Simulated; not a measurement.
# 3-layer tetragonal SnO (AA) in a perpendicular field

What dipole does a perpendicular field induce in the 3-layer tetragonal SnO (AA), and does the gap follow? A positive field points along +c.

Main program and level: unnamed code; plane-wave DFT, PBE-D3(BJ), built-in PAW, in the first sound run; inputs show where later runs differ.

Most raw output is cut from this account.

**1. Set-up**

The cell holds 12 atoms: 6 Sn and 6 O. Cell: a = 3.850 Å, b = 3.850 Å, c = 51.443 Å, α = 90.0°, β = 90.0°, γ = 90.0°. Regions: layer 1: tetragonal SnO, 4 atoms (2 Sn and 2 O); layer 2: tetragonal SnO, 4 atoms (2 Sn and 2 O); layer 3: tetragonal SnO, 4 atoms (2 Sn and 2 O). Vacuum lies along c.

As a file:

```cif
data_structure
_symmetry_space_group_name_H-M 'P 1'
_symmetry_Int_Tables_number 1
_cell_length_a 3.8500
_cell_length_b 3.8500
_cell_length_c 51.4426
_cell_angle_alpha 90.000
_cell_angle_beta 90.000
_cell_angle_gamma 90.000
_cell_volume 762.51
loop_
_atom_site_label
_atom_site_type_symbol
_atom_site_fract_x
_atom_site_fract_y
_atom_site_fract_z
_atom_site_occupancy
Sn1 Sn 0.50000 0.00000 0.40045 1
O2 O 0.00000 0.00000 0.41419 1
O3 O 0.50000 0.50000 0.41419 1
Sn4 Sn 0.00000 0.50000 0.42794 1
Sn5 Sn 0.50000 0.00000 0.48625 1
O6 O 0.00000 0.00000 0.50000 1
O7 O 0.50000 0.50000 0.50000 1
Sn8 Sn 0.00000 0.50000 0.51375 1
Sn9 Sn 0.50000 0.00000 0.57206 1
O10 O 0.00000 0.00000 0.58581 1
O11 O 0.50000 0.50000 0.58581 1
Sn12 Sn 0.00000 0.50000 0.59955 1
```

**2. Relaxing the slab**

The starting cell is a guess, so the in-plane lattice and the atoms are relaxed first, with the slab cut off from its images along the normal.

Input file input.yaml:

```yaml
crystal:
  lattice:
    - [3.85, 0.0, 0.0]
    - [0.0, 3.85, 0.0]
    - [0.0, 0.0, 51.4426406866]
  atoms:
    - { symbol: Sn, position: [0.5, 0.0, 0.400446006] }
    - { symbol: O, position: [0.0, 0.0, 0.4141915441] }
    - { symbol: O, position: [0.5, 0.5, 0.4141915441] }
    - { symbol: Sn, position: [0.0, 0.5, 0.4279370823] }
    - { symbol: Sn, position: [0.5, 0.0, 0.4862544618] }
    - { symbol: O, position: [0.0, 0.0, 0.5] }
    - { symbol: O, position: [0.5, 0.5, 0.5] }
    - { symbol: Sn, position: [0.0, 0.5, 0.5137455382] }
    - { symbol: Sn, position: [0.5, 0.0, 0.5720629177] }
    - { symbol: O, position: [0.0, 0.0, 0.5858084559] }
    - { symbol: O, position: [0.5, 0.5, 0.5858084559] }
    - { symbol: Sn, position: [0.0, 0.5, 0.599553994] }
  periodic: [true, true, false]
kpoints:
  mp_grid: { grid: [8, 8, 1] }
hamiltonian:
  xc: pbe
  dispersion: d3bj
scf:
  occupations: { method: fermi_dirac, width: 0.05 }
  convergence: { dr2_threshold: 1.0e-09 }
relax:
  f_tol: 0.004
  max_steps: 90
  cell: {}
output:
  write_potential: true
  write_density: true
  volumetric_format: npy
```

On the command line:

```bash
$ dft run input.yaml --threads 4 --pin off --max-ram 12288MiB --backend cpu --events-out ev --progress --plain --runs-dir out
```

Wall time 2.7 min (4 threads of Arm Neoverse V1, shared host); peak memory 1.9 GiB.

Relaxation path:

| step | energy less that of the first step (eV) | largest force component (eV/Å) | volume (Å³) |
| --- | --- | --- | --- |
| 1 | 0.0000 | 7.6617 | 762.51 |
| 2 | -7.5556 | 4.1125 | 784.91 |
| 3 | -10.3101 | 1.0848 | 776.49 |
| 4 | -10.5556 | 0.2112 | 764.20 |
| 5 | -10.6096 | 0.0853 | 765.18 |
| 6 | -10.6222 | 0.0551 | 760.32 |
| 7 | -10.6287 | 0.0308 | 755.31 |
| 8 | -10.6285 | 0.0005 | 755.68 |
| 9* | -10.6234 | 0.0009 | 755.68 |

Relaxation steps marked * repeat the geometry before them on a plane-wave basis chosen anew for their cell, so energy and pressure can jump there.

Forces are held to the 16 operations that the run works with; a distortion that breaks them can't arise in this run.

| cell as run | before | after | change |
| --- | --- | --- | --- |
| a (Å) | 3.850 | 3.833 | -0.4 % |
| b (Å) | 3.850 | 3.833 | -0.4 % |

The atoms that moved most (Å, along periodic axes as changes of fractional coordinates times the final cell, across vacuum about the mean position):

| atom | dx | dy | dz | length |
| --- | --- | --- | --- | --- |
| Sn12 | 0.000 | 0.000 | 0.837 | 0.837 |
| Sn1 | 0.000 | 0.000 | -0.837 | 0.837 |
| Sn8 | 0.000 | 0.000 | 0.453 | 0.453 |
| Sn5 | 0.000 | 0.000 | -0.453 | 0.453 |
| O3 | 0.000 | 0.000 | -0.373 | 0.373 |
| O2 | 0.000 | 0.000 | -0.373 | 0.373 |
| O10 | 0.000 | 0.000 | 0.373 | 0.373 |
| O11 | 0.000 | 0.000 | 0.373 | 0.373 |

Numbers from this step:

| Property | Result |
| --- | --- |
| energy at zero smearing | -39552.4002 eV |

The lattice constant a goes from 3.850 to 3.833 Å.

**3. Atoms held, field 0, start network**

A sawtooth potential applies the field, turning back in the middle of the vacuum. With the dipole correction the typed value is the field outside the slab. The induced dipole is small, so the SCF threshold is tight.

The cell differs from the one that the last finished run ended in (c 51.443 → 29.916 Å).

Input file input.yaml:

```yaml
crystal:
  lattice:
    - [3.8327161235, 0.0, 0.0]
    - [0.0, 3.8327161235, 0.0]
    - [0.0, 0.0, 29.9156966704]
  atoms:
    - { symbol: Sn, position: [0.5, 0.0, 0.300845409] }
    - { symbol: O, position: [0.0, 0.0, 0.3399780859] }
    - { symbol: O, position: [0.5, 0.5, 0.3399780859] }
    - { symbol: Sn, position: [0.0, 0.5, 0.3790305099] }
    - { symbol: Sn, position: [0.5, 0.0, 0.461224049] }
    - { symbol: O, position: [0.0, 0.0, 0.5] }
    - { symbol: O, position: [0.5, 0.5, 0.5] }
    - { symbol: Sn, position: [0.0, 0.5, 0.538775951] }
    - { symbol: Sn, position: [0.5, 0.0, 0.6209694901] }
    - { symbol: O, position: [0.0, 0.0, 0.6600219141] }
    - { symbol: O, position: [0.5, 0.5, 0.6600219141] }
    - { symbol: Sn, position: [0.0, 0.5, 0.699154591] }
kpoints:
  mp_grid: { grid: [12, 12, 1] }
  band_path:
    path: [[0, 0, 0], [0.5, 0, 0], [0.5, 0.5, 0], [0, 0, 0]]
    npoints: 16
hamiltonian:
  xc: pbe
  dispersion: d3bj
scf:
  occupations: { method: fermi_dirac, width: 0.05 }
  convergence: { dr2_threshold: 1.0e-10 }
efield:
  axis: 3
  dipole_correction: true
  ramp_position: 0.97
  ramp_width: 0.06
  amplitude: 0
output:
  dos: { projected: true, e_range: [-6, 5] }
  bader: true
  write_potential: true
  write_density: true
  volumetric_format: npy
  elf: true
```

The job ended after 91 s (4 threads; peak memory 1.8 GiB).

This step gave:

```yaml
energy_at_zero_smearing: -39552.4025 eV
dipole_along_the_normal: -4.39e-6 e·Å
gap_along_the_path: 0.5070 eV
smallest_direct_gap_along_the_path: 1.952 eV
ionisation_energy_upper_face: 4.290 eV
electron_affinity_upper_face: 3.783 eV
gap_the_smaller_of_path_and_mesh: 0.5070 eV
```

Running mean over a fixed 2.5 Å (it still follows the layers) of the planar mean; the ramp of the sawtooth is left out. Table of electron's electrostatic potential energy less the Fermi level by z:

| z (Å) | electron's electrostatic potential energy less the Fermi level (eV) |
| --- | --- |
| 4 | 3.99 |
| 5 | 3.99 |
| 6 | 3.92 |
| 7 | 3.02 |
| 8 | 0.831 |
| 9 | -2.83 |
| 10 | -4.35 |
| 11 | -4.02 |
| 12 | -1.25 |
| 13 | -1.16 |
| 14 | -3.70 |
| 15 | -4.34 |
| 16 | -3.43 |
| 17 | -1.13 |
| 18 | -1.35 |
| 19 | -4.21 |
| 20 | -4.38 |
| 21 | -2.47 |
| 22 | 1.02 |
| 23 | 3.19 |
| 24 | 3.93 |
| 25 | 3.99 |
| 26 | 3.99 |

The density of states has structure finer than the step of the table below, so its rows give means over 0.25 eV, whole bins alone (the curve runs from -6 to 2.19 eV). Peaks (eV: height): -5.810: 12.1, -5.150: 15.5, -3.110: 11.4, -2.500: 13.6, -1.780: 17.3, 1.860: 11.5, 2.160: 9.87.

Table of density of states by energy, zero at the Fermi level of the run, which the smearing sets inside the gap; means over each step:

| energy (eV) | density of states (states/eV a cell) |
| --- | --- |
| -5.75 | 8.81 |
| -5.50 | 7.25 |
| -5.25 | 9.18 |
| -5.00 | 7.67 |
| -4.75 | 4.96 |
| -4.50 | 5.55 |
| -4.25 | 6.34 |
| -4.00 | 6.81 |
| -3.75 | 7.08 |
| -3.50 | 5.92 |
| -3.25 | 7.70 |
| -3.00 | 8.97 |
| -2.75 | 8.56 |
| -2.50 | 8.46 |
| -2.25 | 5.10 |
| -2.00 | 6.66 |
| -1.75 | 8.94 |
| -1.50 | 2.28 |
| -1.25 | 1.88 |
| -1.00 | 2.47 |
| -0.75 | 0.715 |
| -0.50 | 0.764 |
| -0.25 | 0.430 |
| 0.00 | 0 |
| 0.25 | 0.116 |
| 0.50 | 0.469 |
| 0.75 | 0.511 |
| 1.00 | 0.658 |
| 1.25 | 1.46 |
| 1.50 | 2.86 |
| 1.75 | 7.31 |
| 2.00 | 5.89 |

Projected DOS per atom over height of the atomic layer and energy from the Fermi level. Layers: Sn O2 Sn Sn O2 Sn Sn O2 Sn from below.

Ten even steps from '0' (0.00 states/eV) to '9' (1.25 states/eV), each cell a mean:
```
925313529
415515514
001101100
000000000
000000000
000000000
000000000
000000000
012101210
112101211
943323349
623424326
355454553
183282381
182191281
161161161
171272171
161161161
151151151
282282282
273272372
273383372
```
Columns: height of the atomic layer (Å) from 9 to 20.9 (not evenly spaced); rows upwards: energy from the Fermi level (eV) from -5.96 to 2.14.

Electronic bands along the path, in eV, zero at the Fermi level of the run, which the smearing sets inside the gap:

| point | band 57 | band 58 | band 59 | band 60 | band 61 | band 62 | band 63 | band 64 |
| --- | --- | --- | --- | --- | --- | --- | --- | --- |
| Γ | -3.11 | -1.90 | -1.00 | -0.31 | 1.64 | 1.65 | 1.71 | 1.92 |
| halfway | -2.27 | -1.75 | -1.02 | -0.71 | 1.52 | 2.17 | 2.68 | 2.69 |
| X | -2.14 | -2.14 | -1.76 | -1.76 | 1.82 | 1.82 | 2.71 | 2.71 |
| halfway | -2.27 | -2.27 | -1.95 | -1.95 | 1.65 | 1.65 | 1.95 | 1.95 |
| M | -2.32 | -2.32 | -1.94 | -1.94 | 0.21 | 0.21 | 1.09 | 1.09 |
| halfway | -2.33 | -1.80 | -1.37 | -1.00 | 1.77 | 1.87 | 2.21 | 2.24 |
| Γ | -3.11 | -1.90 | -1.00 | -0.31 | 1.64 | 1.65 | 1.71 | 1.92 |

Electrostatic potential energy in the ca plane at fractional y = 0.000, with atoms of Sn and O within 0.2 Å of it. With pseudopotentials it is smooth inside the atoms' cores, unlike the true potential.

Ten even steps from '0' (-27 eV) to '9' (7 eV), each cell a mean:
```
99999999999999999999984002899999998500189999
99999999999999999998777548999998877754899999
99999999999999999974334789999997533478999999
99999999999999999854884489999985488448999998
99999999999999999847997379999984799737899998
99999999999999999846996379999984699637999998
99999999999999999863443689999986344358999998
99999999999999999986556789999998755678999999
99999999999999999998886105999999888610499999
99999999999999999999993001899999999300189999
```
Columns run along c (16.0 Å, from fractional 0.05 to 0.59 of the cell; values clipped at the 3rd and 97th percentile), rows up along a (3.8 Å). Atoms in or near the plane, at fractional coordinates: Sn at (0.30, 0.50), O at (0.34, 0.00), Sn at (0.46, 0.50), O at (0.50, 0.00).

Valence density in the ca plane at fractional y = 0.000, with atoms of Sn and O within 0.2 Å of it. It is the smooth field of the valence electrons, not physical close to the nuclei.

Ten steps, logarithmic in the rise over the least value, from '0' (0 e/Å³) to '9' (13 e/Å³), each cell a mean:
```
00000000000000000000125786310000012578631000
00000000000000000011223553210001122355421000
00000000000000000123443321100012344332110001
00000000000000000136876310000113578631000011
00000000000000001247997410000124799741000012
00000000000000001247997310000123699731000012
00000000000000000124664211000012466421100001
00000000000000000112333332100011233333210001
00000000000000000001124675210000112467531000
00000000000000000000136886310000012588741000
```
Columns run along c (16.0 Å, from fractional 0.05 to 0.59 of the cell), rows up along a (3.8 Å). Atoms in or near the plane, at fractional coordinates: Sn at (0.30, 0.50), O at (0.34, 0.00), Sn at (0.46, 0.50), O at (0.50, 0.00).

ELF in the ca plane at fractional y = 0.000, with atoms of Sn and O within 0.2 Å of it. It is the smooth field of the valence electrons, not physical close to the nuclei.

Ten even steps from '0' (0.00) to '9' (0.95), each cell a mean:
```
00000000000000000111148768620000114876862000
00000000000000245664225887410023322588741002
00000000000013689864322343100255432234310025
00000000000037999853112110001575310221000147
00000000000148999741001210002674100121000167
00000000000147999752001210001674200121000157
00000000000025899854222121000365422212100036
00000000000001478864323665200135432356520013
00000000000000012332137888510012213788851001
00000000000000000000158648620000015864872000
```
Columns run along c (16.0 Å, from fractional 0.05 to 0.59 of the cell), rows up along a (3.8 Å). Atoms in or near the plane, at fractional coordinates: Sn at (0.30, 0.50), O at (0.34, 0.00), Sn at (0.46, 0.50), O at (0.50, 0.00).

The gap is 0.51 eV, with the valence edge 4.29 eV and the conduction edge 3.78 eV under the upper vacuum level.

**4. Single point, field 0.1 V/Å**

input.yaml: that of step 3 with these lines changed.

```diff
@@ -32,8 +32,6 @@
   dipole_correction: true
-  ramp_position: 0.97
-  ramp_width: 0.06
-  amplitude: 0
+  ramp_position: 0.9696
+  ramp_width: 0.0608
+  amplitude: 0.1
 output:
-  dos: { projected: true, e_range: [-6, 5] }
-  bader: true
   write_potential: true
@@ -41,2 +39 @@
   volumetric_format: npy
-  elf: true
```

The job ended after 71 s (4 threads; peak memory 1.5 GiB).

The dipole is 0.106 e·Å, and the gap 0.503 eV.

**5. Atoms held, field -0.1 V/Å**

input.yaml: that of step 4 with these lines changed.

```diff
@@ -34,3 +34,3 @@
   ramp_width: 0.0608
-  amplitude: 0.1
+  amplitude: -0.1
 output:
```

Run time: 70 s. Hardware: 4 threads; peak memory 1.5 GiB; 4.6 min of CPU time.

The dipole is -0.106 e·Å, and the gap 0.503 eV.

**6. Atoms held, field 0.5 V/Å**

input.yaml: that of step 5 with these lines changed.

```diff
@@ -32,5 +32,5 @@
   dipole_correction: true
-  ramp_position: 0.9696
-  ramp_width: 0.0608
-  amplitude: -0.1
+  ramp_position: 0.915
+  ramp_width: 0.17
+  amplitude: 0.5
 output:
```

It took 76 s on 4 threads; peak memory 1.5 GiB; 5 min of CPU time.

The dipole is 0.533 e·Å, and the gap 0.401 eV.

**7. Single point, field -0.3 V/Å**

input.yaml: that of step 6 with these lines changed.

```diff
@@ -32,6 +32,8 @@
   dipole_correction: true
-  ramp_position: 0.915
-  ramp_width: 0.17
-  amplitude: 0.5
+  ramp_position: 0.9672
+  ramp_width: 0.0656
+  amplitude: -0.3
 output:
+  dos: { projected: true, e_range: [-6, 5] }
+  bader: true
   write_potential: true
@@ -39 +41,2 @@
   volumetric_format: npy
+  elf: true
```

Run time: 98 s. Hardware: 4 threads; peak memory 1.8 GiB.

The dipole is -0.319 e·Å, and the gap 0.468 eV.

**8. Response, atoms held**

This step: plane-wave DFT, PBE-D3(BJ), built-in PAW; response to a field along the normal, atoms held.

The dipoles give the slope, and the difference of two potentials shows where the field is screened.

Numbers from this step:

* equivalent conductor thickness p/(ε₀AE): 13.11 Å
* distance between the outer atoms: 11.92 Å

The dipole of the cell by applied field:

| applied field (V/Å) | dipole of the cell (e·Å) |
| --- | --- |
| -0.300 | -0.319 |
| -0.100 | -0.106 |
| 0.000 | -4.4e-6 |
| 0.100 | 0.106 |
| 0.500 | 0.533 |

Local field over the applied field, running mean. From the potentials at -0.1 and 0.1 V/Å; running mean over 2.5 Å. Local field over applied field against z:

| z (Å) | local field over applied field |
| --- | --- |
| 5 | 0.986 |
| 6 | 0.918 |
| 7 | 0.690 |
| 8 | 0.393 |
| 9 | 0.175 |
| 10 | 0.124 |
| 11 | 0.136 |
| 12 | 0.141 |
| 13 | 0.145 |
| 14 | 0.139 |
| 15 | 0.131 |
| 16 | 0.139 |
| 17 | 0.147 |
| 18 | 0.139 |
| 19 | 0.135 |
| 20 | 0.125 |
| 21 | 0.185 |
| 22 | 0.417 |
| 23 | 0.715 |
| 24 | 0.928 |
| 25 | 0.988 |

The induced electron density oscillates, so the rows of the table below give means over windows of 1 Å about each position, cut where the curve ends. Its maxima inside the range that stand out by 2 % of the span (Å: e/Å³ per V/Å): 7.6: 0.00303, 9.1: 7.5e-4, 10.3: 6.7e-4, 12.0: 8.4e-4, 14.2: 8.3e-4, 15.1: 6.9e-4, 16.8: 8.5e-4, 19.0: 8.2e-4, 19.9: 8.3e-4, 21.4: 3.5e-6. Its minima: 8.5: -3.5e-6, 10.0: -8.3e-4, 10.9: -8.2e-4, 13.2: -8.5e-4, 14.8: -6.9e-4, 15.7: -8.3e-4, 17.9: -8.4e-4, 19.6: -6.7e-4, 20.8: -7.5e-4, 22.3: -0.00303.

Electrons, planar mean, per unit field. The induced electron density by z; means over each step:

| z (Å) | induced electron density (e/Å³ per V/Å) |
| --- | --- |
| 5 | 7.8e-5 |
| 6 | 4.8e-4 |
| 7 | 0.00196 |
| 8 | 0.00192 |
| 9 | 5.0e-4 |
| 10 | 3.1e-5 |
| 11 | -5.1e-4 |
| 12 | 4.8e-4 |
| 13 | -4.8e-4 |
| 14 | 5.1e-4 |
| 15 | -3.8e-5 |
| 16 | -4.4e-4 |
| 17 | 4.4e-4 |
| 18 | -4.5e-4 |
| 19 | 4.4e-4 |
| 20 | -4.9e-5 |
| 21 | -4.6e-4 |
| 22 | -0.00215 |
| 23 | -0.00180 |
| 24 | -4.1e-4 |
| 25 | -6.6e-5 |

The smaller of the gaps on the path and on the k-mesh, counted as 0 under 0.03 eV. Table of gap by applied field:

| applied field (V/Å) | gap (eV) |
| --- | --- |
| -0.300 | 0.468 |
| -0.100 | 0.503 |
| 0.000 | 0.507 |
| 0.100 | 0.503 |
| 0.500 | 0.401 |

By hand: between -0.1 and 0.1 V/Å the dipole changes by 0.2128 e·Å, a slope of 1.064 e·Å²/V. A perfect conductor of thickness t has p = ε₀AEt, so t = 180.95 × 1.064 / 14.690 = 13.11 Å (e/ε₀ = 180.95 V·Å, A in Å²).

The induced dipole is that of a conductor 13.11 Å thick.

**9. Relaxing in the field, field 0.1 V/Å**

This step: plane-wave DFT, PBE-D3(BJ), built-in PAW.

Now the atoms may follow the field. A weak field makes forces of meV/Å to tens of meV/Å, so the force tolerance is set well below the usual one.

input.yaml: that of step 7 with these lines changed.

```diff
@@ -19,6 +19,3 @@
 kpoints:
-  mp_grid: { grid: [12, 12, 1] }
-  band_path:
-    path: [[0, 0, 0], [0.5, 0, 0], [0.5, 0.5, 0], [0, 0, 0]]
-    npoints: 16
+  mp_grid: { grid: [8, 8, 1] }
 hamiltonian:
@@ -32,8 +29,9 @@
   dipole_correction: true
-  ramp_position: 0.9672
-  ramp_width: 0.0656
-  amplitude: -0.3
+  ramp_position: 0.9696
+  ramp_width: 0.0608
+  amplitude: 0.1
+relax:
+  f_tol: 0.001
+  max_steps: 60
 output:
-  dos: { projected: true, e_range: [-6, 5] }
-  bader: true
   write_potential: true
@@ -41,2 +39 @@
   volumetric_format: npy
-  elf: true
```

Wall time 90 s (4 threads); peak memory 1.1 GiB; 5.9 min of CPU time.

The steps of the relaxation:

| step | energy less that of the first step (eV) | largest force component (eV/Å) |
| --- | --- | --- |
| 1 | 0.0000 | 0.0448 |
| 2 | -0.0004 | 0.0166 |
| 3 | -0.0004 | 0.0042 |
| 4 | -0.0004 | 0.0053 |
| 5 | -0.0003 | 0.0399 |
| 6 | -0.0004 | 0.0005 |
| 7 | -0.0004 | 0.0007 |

Relaxation steps 4, 5 were tried and not accepted.

Forces are held to the 8 operations that the run works with; a distortion that breaks them can't arise in this run.

The relaxed structure:

```xyz
12
Lattice="3.8327 0.0000 0.0000 0.0000 3.8327 0.0000 0.0000 0.0000 29.9157" Properties=species:S:1:pos:R:3
Sn    1.9164    0.0000    8.9982
O     0.0000    0.0000   10.1658
O     1.9164    1.9164   10.1658
Sn    0.0000    1.9164   11.3373
Sn    1.9164    0.0000   13.7991
O     0.0000    0.0000   14.9561
O     1.9164    1.9164   14.9561
Sn    0.0000    1.9164   16.1195
Sn    1.9164    0.0000   18.5816
O     0.0000    0.0000   19.7469
O     1.9164    1.9164   19.7469
Sn    0.0000    1.9164   20.9209
```

This step gave:

```
energy at zero smearing : -39552.4077 eV
dipole along the normal : 0.1143 e·Å
```

The relaxation took 7 steps and lowered the energy by 4.0e-4 eV; the largest force on the free atoms ends at 6.9e-4 eV/Å.

The dipole is 0.114 e·Å, and the gap on the mesh 0.523 eV.

**10. Field on, atoms free, field -0.1 V/Å**

The opposite sign, again from the field-free geometry; the difference of the two cancels what relaxes without a field.

input.yaml: that of step 9 with these lines changed.

```diff
@@ -31,3 +31,3 @@
   ramp_width: 0.0608
-  amplitude: 0.1
+  amplitude: -0.1
 relax:
```

Run time: 92 s. Hardware: 4 threads; peak memory 1.1 GiB; 6.1 min of CPU time.

The steps of the relaxation:

(Unchanged from step 9.)

Relaxation steps 4, 5 were tried and not accepted.

The run keeps the 8 symmetry operations that it works with, so distortions that break them were not tested.

The relaxed structure:

```cif
data_structure
_symmetry_space_group_name_H-M 'P 1'
_symmetry_Int_Tables_number 1
_cell_length_a 3.8327
_cell_length_b 3.8327
_cell_length_c 29.9157
_cell_angle_alpha 90.000
_cell_angle_beta 90.000
_cell_angle_gamma 90.000
_cell_volume 439.45
loop_
_atom_site_label
_atom_site_type_symbol
_atom_site_fract_x
_atom_site_fract_y
_atom_site_fract_z
_atom_site_occupancy
Sn1 Sn 0.50000 0.00000 0.30067 1
O2 O 0.00000 0.00000 0.33991 1
O3 O 0.50000 0.50000 0.33991 1
Sn4 Sn 0.00000 0.50000 0.37887 1
Sn5 Sn 0.50000 0.00000 0.46117 1
O6 O 0.00000 0.00000 0.50006 1
O7 O 0.50000 0.50000 0.50006 1
Sn8 Sn 0.00000 0.50000 0.53873 1
Sn9 Sn 0.50000 0.00000 0.62103 1
O10 O 0.00000 0.00000 0.66019 1
O11 O 0.50000 0.50000 0.66019 1
Sn12 Sn 0.00000 0.50000 0.69921 1
```

Numbers from this step:

```yaml
dipole_along_the_normal: -0.1143 e·Å
```

The relaxation took 7 steps and lowered the energy by 4.0e-4 eV; the largest force on the free atoms ends at 6.9e-4 eV/Å.

The dipole is -0.114 e·Å, and the gap on the mesh 0.523 eV.

(Continued in part 2 of 2.)

[Logs are printed without paths, hosts, clocks, repeated set-up lines and the standing remarks that a program may print on its own settings, such as how far it seeks lower states.]

[Hosts, paths, dates, database ids (printed as entryN), source tags and the programs' standing remarks are cut or masked in the printed files.]

[Maps of the electrostatic potential energy from the program leave out the sawtooth potential of an applied field or a dipole correction, so their vacuum need not be flat; planar profiles and work functions include it.]
